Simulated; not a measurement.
# The substitutional impurity O_N in GaN (F-43m) at charge +1

Wanted: the geometry of O_N at charge +1 in GaN (F-43m), and the states that it brings. We take a cell of 54 host atoms with 1 N taken out and 1 O put in.

Main program and level: unnamed code; plane-wave PAW DFT, r2SCAN; relaxation and single points of a defect supercell at fixed charge in a uniform background.

## 1. The starting structure

The cell holds 54 atoms: 27 Ga, 26 N and 1 O. Its edges and angles: a = 9.542 Å, b = 9.542 Å, c = 9.542 Å, α = 60.0°, β = 60.0°, γ = 60.0°. It derives from GaN (space group F-43m). Nearest the centre at fractional (0.417, 0.417, 0.417): O28 at 0.00 Å, Ga29 at 1.95 Å, Ga45 at 1.95 Å, Ga33 at 1.95 Å, Ga27 at 1.95 Å, N46 at 3.18 Å, N34 at 3.18 Å, N16 at 3.18 Å. The cell carries charge +1.

As a file:

```xyz
54
Lattice="0.0000 6.7473 6.7473 6.7473 0.0000 6.7473 6.7473 6.7473 0.0000" Properties=species:S:1:pos:R:3 pbc="T T T"
Ga    0.0000    0.0000    0.0000
N     1.1245    1.1245    1.1245
Ga    2.2491    2.2491    0.0000
N     3.3736    3.3736    1.1245
Ga    4.4982    4.4982    0.0000
N     5.6227    5.6227    1.1245
Ga    2.2491    0.0000    2.2491
N     3.3736    1.1245    3.3736
Ga    4.4982    2.2491    2.2491
N     5.6227    3.3736    3.3736
Ga    6.7473    4.4982    2.2491
N     7.8718    5.6227    3.3736
Ga    4.4982    0.0000    4.4982
N     5.6227    1.1245    5.6227
Ga    6.7473    2.2491    4.4982
N     7.8718    3.3736    5.6227
Ga    8.9964    4.4982    4.4982
N    10.1209    5.6227    5.6227
Ga    0.0000    2.2491    2.2491
N     1.1245    3.3736    3.3736
Ga    2.2491    4.4982    2.2491
N     3.3736    5.6227    3.3736
Ga    4.4982    6.7473    2.2491
N     5.6227    7.8718    3.3736
Ga    2.2491    2.2491    4.4982
N     3.3736    3.3736    5.6227
Ga    4.4982    4.4982    4.4982
O     5.6227    5.6227    5.6227
Ga    6.7473    6.7473    4.4982
N     7.8718    7.8718    5.6227
Ga    4.4982    2.2491    6.7473
N     5.6227    3.3736    7.8718
Ga    6.7473    4.4982    6.7473
N     7.8718    5.6227    7.8718
Ga    8.9964    6.7473    6.7473
N    10.1209    7.8718    7.8718
Ga    0.0000    4.4982    4.4982
N     1.1245    5.6227    5.6227
Ga    2.2491    6.7473    4.4982
N     3.3736    7.8718    5.6227
Ga    4.4982    8.9964    4.4982
N     5.6227   10.1209    5.6227
Ga    2.2491    4.4982    6.7473
N     3.3736    5.6227    7.8718
Ga    4.4982    6.7473    6.7473
N     5.6227    7.8718    7.8718
Ga    6.7473    8.9964    6.7473
N     7.8718   10.1209    7.8718
Ga    4.4982    4.4982    8.9964
N     5.6227    5.6227   10.1209
Ga    6.7473    6.7473    8.9964
N     7.8718    7.8718   10.1209
Ga    8.9964    8.9964    8.9964
N    10.1209   10.1209   10.1209
```

The host's dielectric constants go in as inputs: 6.00 for the electrons alone, 10.56 with the ions, computed on the host (DFPT, PBEsol, on the r2SCAN cell), and a cell off the functional's own equilibrium shifts the ionic part.

The cell's shortest repeat is 9.5 Å.

## 2. Geometry, r2SCAN

Random displacements of about 0.05 Å break the site symmetry at the start, so that the relaxation can reach a distorted minimum if there is one. Forces are taken on a 2×2×2 shifted mesh. The cell holds 1 electron fewer than the neutral one, with a uniform background that keeps it neutral on the whole.

Contents of qp1.relax/input.yaml:

```yaml
crystal:
  lattice:
    - [0.0, 2.24909694, 2.24909694]
    - [2.24909694, 0.0, 2.24909694]
    - [2.24909694, 2.24909694, 0.0]
  atoms:
    - { symbol: Ga, position: [0.0, 0.0, 0.0] }
    - { symbol: "N", position: [0.25, 0.25, 0.25] }
  supercell: [3, 3, 3]
  defects: [{ substitution: { at: 27, symbol: O } }]
total_charge: 1
basis:
  ecutwfc: 500
  xc_grid: 2
hamiltonian:
  xc: r2scan
  pseudopotentials: { kind: paw, paw: { folder: soft_1 } }
kpoints:
  mp_grid: { grid: [2, 2, 2], shift: [0.5, 0.5, 0.5] }
scf:
  occupations: { method: fixed }
  max_iter: 80
output:
  forces: true
  charged_corrections: { epsilon: 6.0, static_epsilon: 10.56 }
relax:
  f_tol: 0.02
  max_steps: 80
  random_displacement: { amplitude: 0.05, seed: 314 }
checkpoint:
  write: "../qp1.relax.run"
  compress: false
  write_wavefunctions: true
  write_every: 100000
```

Command:

```console
dft run input.yaml --threads 4 --pin off --max-ram 15073MiB --backend cpu --events-out ev --progress --plain --runs-dir out
```

Numbers of over 12 decimals in the logs are rounded to 6 here.

The program printed:

```text
[... repeated set-up lines and file paths are left out, and long positions are rounded to six places ...]
Engine: dft, x86_64-unknown-linux-gnu
Pseudopotentials: kind: paw
Pseudopotential: Ga, paw, valence charge 13, recommended cutoff 500 eV (meta_gga), soft_1/Ga.paw
Pseudopotential: N, paw, valence charge 5, recommended cutoff 500 eV (meta_gga), soft_1/N.paw
Pseudopotential: O, paw, valence charge 6, recommended cutoff 500 eV (meta_gga), soft_1/O.paw
Functional definition: r2SCAN
  parameter k0 = 0.174
  parameter k1 = 0.065
  parameter a1 = 4.9479
  exchange = r2scan_x(k0 = k0, k1 = k1, a1 = a1)
  correlation = r2scan_c
Crystal: 54 atoms, lattice volume = 614.353 Å³
Basis set: ecut = 500 eV, 15593 PW (Γ), exchange–correlation on 144×144×144 points (8 copies of the dense FFT grid, shifted against one another)
Bands: 297, of which v1, the nominal top of the filled ones, is band 243 counted from 1 (242 counted from 0)
Symmetry: 1 space group operations
k-points: 4 of 8 (time reversal used)
Non-local potential: Ga, projectors of the file, l = 0: 2, l = 1: 2, l = 2: 3, l = 3: 1
Non-local potential: N, projectors of the file, l = 0: 2, l = 1: 2, l = 2: 1
Non-local potential: O, projectors of the file, l = 0: 2, l = 1: 2, l = 2: 1
PAW form: soft (Blöchl's): semilocal exchange-correlation on the pseudo side does not see the compensation charge
PAW frozen core: Ga, regenerated for the run's functional (the file was generated under x = pbe(κ = 0.804, μ = 0.219515), c = pbe(β = 0.066725))
PAW frozen core: N, regenerated for the run's functional (the file was generated under x = pbe(κ = 0.804, μ = 0.219515), c = pbe(β = 0.066725))
PAW frozen core: O, regenerated for the run's functional (the file was generated under x = pbe(κ = 0.804, μ = 0.219515), c = pbe(β = 0.066725))
PAW one-centre angular grid: Ga, 590 points (default); XC on 160 Gauss nodes
PAW one-centre angular grid: N, 302 points (default); XC on 160 Gauss nodes
PAW one-centre angular grid: O, 302 points (default); XC on 160 Gauss nodes
Initial density: superposition of atomic densities (chi_scale 0.1, normalization cell, long waves kept (reshape's long-wave potential 0.19 eV rms))
Initial wavefunctions: pseudopotential atomic-orbital guess
Functional: x = r2scan, c = r2scan; τ floored in thin density (d = 2e-4 eV/Å³)
SCF iter   1: F=—  HF=-112972.975241 eV  |F-HF|=—  |Δ(HF+E_count)|=         —  Δρ=1.25e-1  dr2=8.04e1  dr2_τ=7.78e0  ethr=3.10e-3  ⟨swp⟩=4.0  Hψ=3122  notcnv=0  defer=201
preconditioner: auto → Resta (q_TF=auto, 2.624 Å⁻¹)  ε∞=4.4  [insulator: Δε(μ)=3.172 eV  Ē_g=18.039 eV  n_scr=168 (ndim 8)  ℏωp=33.0 eV  f_vac=0.000  ε∞_Penn≈4.4]
SCF iter   2: F=—  HF=-112954.954118 eV  |F-HF|=—  |Δ(HF+E_count)|=    1.80e1  Δρ=5.47e-2  dr2=1.11e1  dr2_τ=1.21e0  ethr=3.10e-3  ⟨swp⟩=3.0  Hψ=2297  notcnv=0  defer=205
SCF iter   3: F=—  HF=-112955.241500 eV  |F-HF|=—  |Δ(HF+E_count)|=   2.87e-1  Δρ=2.05e-2  dr2=2.13e0  dr2_τ=1.56e-1  ethr=2.28e-3  ⟨swp⟩=2.0  Hψ=1974  notcnv=0  defer=204
SCF iter   4: F=—  HF=-112955.067527 eV  |F-HF|=—  |Δ(HF+E_count)|=   1.74e-1  Δρ=6.91e-3  dr2=2.34e-1  dr2_τ=3.11e-2  ethr=4.39e-4  ⟨swp⟩=3.0  Hψ=2056  notcnv=0  defer=208
SCF iter   5: F=—  HF=-112955.074651 eV  |F-HF|=—  |Δ(HF+E_count)|=   7.12e-3  Δρ=2.99e-3  dr2=3.16e-2  dr2_τ=2.30e-3  ethr=4.82e-5  ⟨swp⟩=3.0  Hψ=2281  notcnv=0  defer=208
SCF iter   6: F=—  HF=-112955.088251 eV  |F-HF|=—  |Δ(HF+E_count)|=   1.36e-2  Δρ=5.53e-4  dr2=1.83e-3  dr2_τ=5.47e-5  ethr=6.51e-6  ⟨swp⟩=2.0  Hψ=1969  notcnv=0  defer=208
SCF iter   7: F=—  HF=-112955.087915 eV  |F-HF|=—  |Δ(HF+E_count)|=   3.36e-4  Δρ=1.83e-4  dr2=1.79e-4  dr2_τ=7.49e-6  ethr=3.77e-7  ⟨swp⟩=2.0  Hψ=1969  notcnv=0  defer=208
SCF iter   8: F=—  HF=-112955.087920 eV  |F-HF|=—  |Δ(HF+E_count)|=   5.06e-6  Δρ=6.22e-5  dr2=1.76e-5  dr2_τ=9.93e-7  ethr=3.68e-8  ⟨swp⟩=2.0  Hψ=1961  notcnv=0  defer=208
SCF iter   9: F=-112955.087929 eV  HF=-112955.087935 eV  |F-HF|=5.55e-6  |Δ(HF+E_count)|=   1.45e-5  Δρ=3.36e-5  dr2=6.88e-6  dr2_τ=1.00e-6  ethr=2.06e-9  ⟨swp⟩=3.8  Hψ=3183  notcnv=0
SCF 1 converged in 9 iterations: F = -112955.087929 eV  dr2 = 6.88e-6
  greatest PAW one-centre occupation: 0.995 electrons in one spin orbital (limit 2), on the Ga atom at site 32 (counted from 0), in its partial waves of l = 2
relax step   1: F+E_penalty+E_count = -112955.08792908 eV  Δ(F+E_penalty+E_count) = +0.000e0 eV  max|allowed force component| = 1.821e0 eV/Å  Δτ_max = 0.0000 Å  (9 SCF iters, dr2 threshold 1.00e-5 eV, accepted)
[... the SCF cycles and remarks between the steps are left out from here to the last step ...]
relax step   2: F+E_penalty+E_count = -112956.16158125 eV  Δ(F+E_penalty+E_count) = -1.074e0 eV  max|allowed force component| = 9.363e-1 eV/Å  Δτ_max = 0.0729 Å  (6 SCF iters, dr2 threshold 1.00e-4 eV, accepted)
relax step   3: F+E_penalty+E_count = -112956.49193930 eV  Δ(F+E_penalty+E_count) = -3.304e-1 eV  max|allowed force component| = 1.745e-2 eV/Å  Δτ_max = 0.0390 Å  (6 SCF iters, dr2 threshold 5.48e-5 eV, accepted)
iter 1 solved again at ethr=4.16e-9 eV; its pass at ethr=3.10e-3 eV (dr2=2.02e-5 eV) is discarded
SCF iter   1: F=—  HF=-112956.491948 eV  |F-HF|=—  |Δ(HF+E_count)|=         —  Δρ=5.92e-5  dr2=2.02e-5  dr2_τ=1.51e-6  ethr=4.16e-9  ⟨swp⟩=1.0  Hψ=3004  notcnv=0  defer=207
SCF iter   2: F=—  HF=-112956.491946 eV  |F-HF|=—  |Δ(HF+E_count)|=   1.87e-6  Δρ=2.84e-5  dr2=5.49e-6  dr2_τ=2.83e-7  ethr=4.16e-9  ⟨swp⟩=2.0  Hψ=1961  notcnv=0  defer=207
SCF iter   3: F=—  HF=-112956.491946 eV  |F-HF|=—  |Δ(HF+E_count)|=   5.02e-7  Δρ=1.53e-5  dr2=1.61e-6  dr2_τ=5.24e-8  ethr=1.13e-9  ⟨swp⟩=3.0  Hψ=2038  notcnv=0  defer=207
SCF iter   4: F=-112956.491947 eV  HF=-112956.491947 eV  |F-HF|=3.10e-8  |Δ(HF+E_count)|=   3.55e-7  Δρ=3.12e-6  dr2=5.13e-8  dr2_τ=5.05e-9  ethr=2.06e-11  ⟨swp⟩=2.0  Hψ=4137  notcnv=0
SCF 4 converged in 4 iterations: F = -112956.491947 eV  dr2 = 5.13e-8
relax step   4: F+E_penalty+E_count = -112956.49194668 eV  Δ(F+E_penalty+E_count) = -7.374e-6 eV  max|allowed force component| = 1.844e-2 eV/Å  Δτ_max = 0.0000 Å  (4 SCF iters, accepted)
NSCF: frozen V_eff on 4 k-points
the band table was solved once a step of the walk had ended and its energy, with any forces and stress, was formed, with the checks that follow a solve (4703 applications of the Hamiltonian). They found nothing against the state; [...]
iter 1 solved again at ethr=1.06e-11 eV; its pass at ethr=3.10e-3 eV (dr2=5.14e-8 eV) is discarded
SCF iter   1: F=—  HF=-112956.491947 eV  |F-HF|=—  |Δ(HF+E_count)|=         —  Δρ=3.12e-6  dr2=5.13e-8  dr2_τ=5.05e-9  ethr=1.06e-11  ⟨swp⟩=1.0  Hψ=3304  notcnv=0
SCF iter   2: F=-112956.491947 eV  HF=-112956.491947 eV  |F-HF|=3.17e-9  |Δ(HF+E_count)|=   6.52e-9  Δρ=1.52e-6  dr2=1.36e-8  dr2_τ=6.57e-10  ethr=1.06e-11  ⟨swp⟩=3.2  Hψ=3145  notcnv=0
SCF 5 converged in 2 iterations: F = -112956.491947 eV  dr2 = 1.36e-8
NSCF: frozen V_eff on 4 k-points
the band table was solved once a step of the walk had ended and its energy, with any forces and stress, was formed, with the checks that follow a solve (3598 applications of the Hamiltonian). They found nothing against the state; [...]
SCF converged after 2 iterations
Free energy (F): -112956.491947 eV
Harris-Foulkes:  -112956.491947 eV  (|F-HF|=3.17e-9)
Internal energy: -112956.491947 eV  (E = F + TS)
E sigma→0 (E₀):  -112956.491947 eV
Fermi energy:    9.333954 eV
--- Per-component energies (eV) ---
  E_band       = -431.808184
  E_kinetic    = 6518.783928
  E_local      = -38280.015753  (includes V_loc(G=0)·N_el)
  E_nonlocal   = -1415.991501
  E_hartree    = 24277.302761
  E_xc         = -3129.613977
  E_vxc        = -3784.507602  (∫ρ·V_xc dr)
  E_paw        = -57853.185000  (= ΣΔE_a)
  E_vpaw       = -12231.695835  (= ΣTr[D̂ρ^β])
  E_aug_tail   = 0.000707  (compensation charges beyond the density's cutoff)
  E_vtau       = 207.011840  (kinetic-family band-sum trace: ∫τ·v_τ [+ j·A + Jᵃ·Aᵃ] dr)
  E_ewald      = -43055.339722
  E_core_change = -18.433390  (= ΣΔE_core)
  E_smearing   = -0.000000  (= −TS)
  E_closure    = 0.000000  (closes the sum)
  E_deformation_potential = 18.069156  (in the stress; not in F)
  Σ components = -112956.491947   (vs F -112956.491947, Δ=0.00e0)
--- Forces (eV/Å), atoms counted from 1 ---
  atom   1  Ga    -0.00213022     0.00148982    -0.00652899
  atom   2  N      0.00008243     0.00047049     0.00322028
  [... 9 atoms left out ...]
  atom  12  N     -0.00393812    -0.00060546     0.00187353
  [... 3 atoms left out ...]
  atom  16  N     -0.00726790     0.00089498     0.00403576
  [... 10 atoms left out ...]
  atom  27  Ga    -0.00049118    -0.00053420    -0.00221571
  atom  28  O     -0.01059632    -0.00478609     0.01181702
  atom  29  Ga     0.01837838     0.01030836    -0.00962706
  atom  30  N     -0.00067417    -0.00130112    -0.00422085
  [... 2 atoms left out ...]
  atom  33  Ga     0.00251619     0.00032280    -0.00320390
  atom  34  N     -0.00015347     0.00086759     0.00056030
  [... 10 atoms left out ...]
  atom  45  Ga     0.00350556    -0.00637522    -0.00376239
  atom  46  N      0.00209485    -0.00072870     0.00178859
  [... 8 atoms left out ...]
  max |Σ_I F_I| component: 7.31e-3 eV/Å
--- Charged-cell corrections in eV (Makov–Payne, q = +1.000 e, ε = 10.560) ---
  F (periodic)     = -112956.491947  (uncorrected; the corrections below are reported, never added to it)
  E_corr1          = +0.231646  (monopole, q²α_M/2εL)
  F Makov-Payne    = -112956.260301  (F + E_corr1; no measured alignment; for a localised charge, not one spread in a band: unchecked)
  no potential alignment in this run, which stands beside a crystal: run the host's input off dft write-host-input, and read the two finished runs by dft place-levels (neither reads a slab, a wire or a sheet, whose cell leaves a vacuum)
--- Band table (eV) ---
  k-point 0: bands = ["-10.7846", "-7.2223", "-6.7817", "-6.6218", [... 289 left out ...] "18.6205", "18.8383", "18.9760", "20.0586"]
  k-point 1: bands = ["-10.7844", "-7.0470", "-6.8987", "-6.7556", [... 289 left out ...] "18.4846", "18.4987", "19.1489", "19.3185"]
  [... further k-points left out ...]
--- Relaxed structure (4 steps of the walk, 4 accepted, 0 SCFs on fresh bases) ---
  F+E_penalty+E_count = -112956.49194668 eV   max|allowed force component| = 1.844e-2 eV/Å
  atoms:
    - { symbol: Ga, position: [-0.001218, 0.000331, -0.000300] }
    - { symbol: N, position: [0.082212, 0.083707, 0.083230] }
    [... 9 atoms left out ...]
    - { symbol: N, position: [0.082820, 0.417425, 0.748678] }
    [... 3 atoms left out ...]
    - { symbol: N, position: [0.082659, 0.749095, 0.417084] }
    [... 10 atoms left out ...]
    - { symbol: Ga, position: [0.328838, 0.330232, 0.329714] }
    - { symbol: O, position: [0.415556, 0.417001, 0.416718] }
    - { symbol: Ga, position: [0.328983, 0.330198, 0.676830] }
    - { symbol: N, position: [0.416170, 0.417466, 0.748549] }
    [... 2 atoms left out ...]
    - { symbol: Ga, position: [0.328758, 0.677597, 0.329758] }
    - { symbol: N, position: [0.416043, 0.749117, 0.417033] }
    [... 10 atoms left out ...]
    - { symbol: Ga, position: [0.676262, 0.330159, 0.329799] }
    - { symbol: N, position: [0.747720, 0.417484, 0.417058] }
    [... 8 atoms left out ...]
```

The job ended after 3.4 min (4 threads of Intel Xeon Platinum 8375C at 2.90GHz (Ice Lake), shared host; peak memory 5.3 GiB).

Relaxation path:

```
step  energy less that of the first step (eV)  largest force component (eV/Å)
   1                                   0.0000                          1.8214
   2                                  -1.0737                          0.9363
   3                                  -1.4040                          0.0175
   4                                  -1.4040                          0.0184
```

The atoms that moved most (Å, from the sites as typed, ahead of the random displacement, the mean shift of all atoms taken out):

```
atom      dx      dy      dz  length
Ga45  -0.047   0.048   0.048   0.083
Ga33   0.048  -0.048   0.047   0.082
Ga27  -0.047  -0.047  -0.047   0.082
Ga29   0.045   0.047  -0.046   0.080
Ga41   0.001   0.011   0.001   0.012
Ga47  -0.001   0.011  -0.001   0.011
Ga15  -0.001  -0.011   0.000   0.011
Ga31   0.002  -0.011  -0.001   0.011
```

The largest force component ends at 0.0184 eV/Å, within the tolerance of 0.02 eV/Å. The energy fell by 1.40 eV, counted from the randomly displaced start.

Neighbours of O28 at the end:

```
atom  distance (Å)
Ga29         2.027
Ga27         2.030
Ga33         2.030
Ga45         2.031
 N12         3.171
 N30         3.172
 N10         3.172
 N24         3.172
 N22         3.172
 N44         3.173
 N16         3.173
 N40         3.173
 N34         3.173
 N32         3.173
 N26         3.173
 N46         3.173
```

[end of part 1 of 2]

[Logs are printed without paths, hosts, clocks, repeated set-up lines and the standing remarks that a program may print on its own settings, such as how far it seeks lower states.]

[Hosts, paths, dates, database ids (printed as entryN), source tags and the programs' standing remarks are cut or masked in the printed files.]

[A defect's name tells the site on which it was built; relaxed atoms can leave that site.]

[For some hosts the program warned that the k-mesh of the response run may be too coarse for force constants and the static dielectric constant; such warnings are not shown here.]
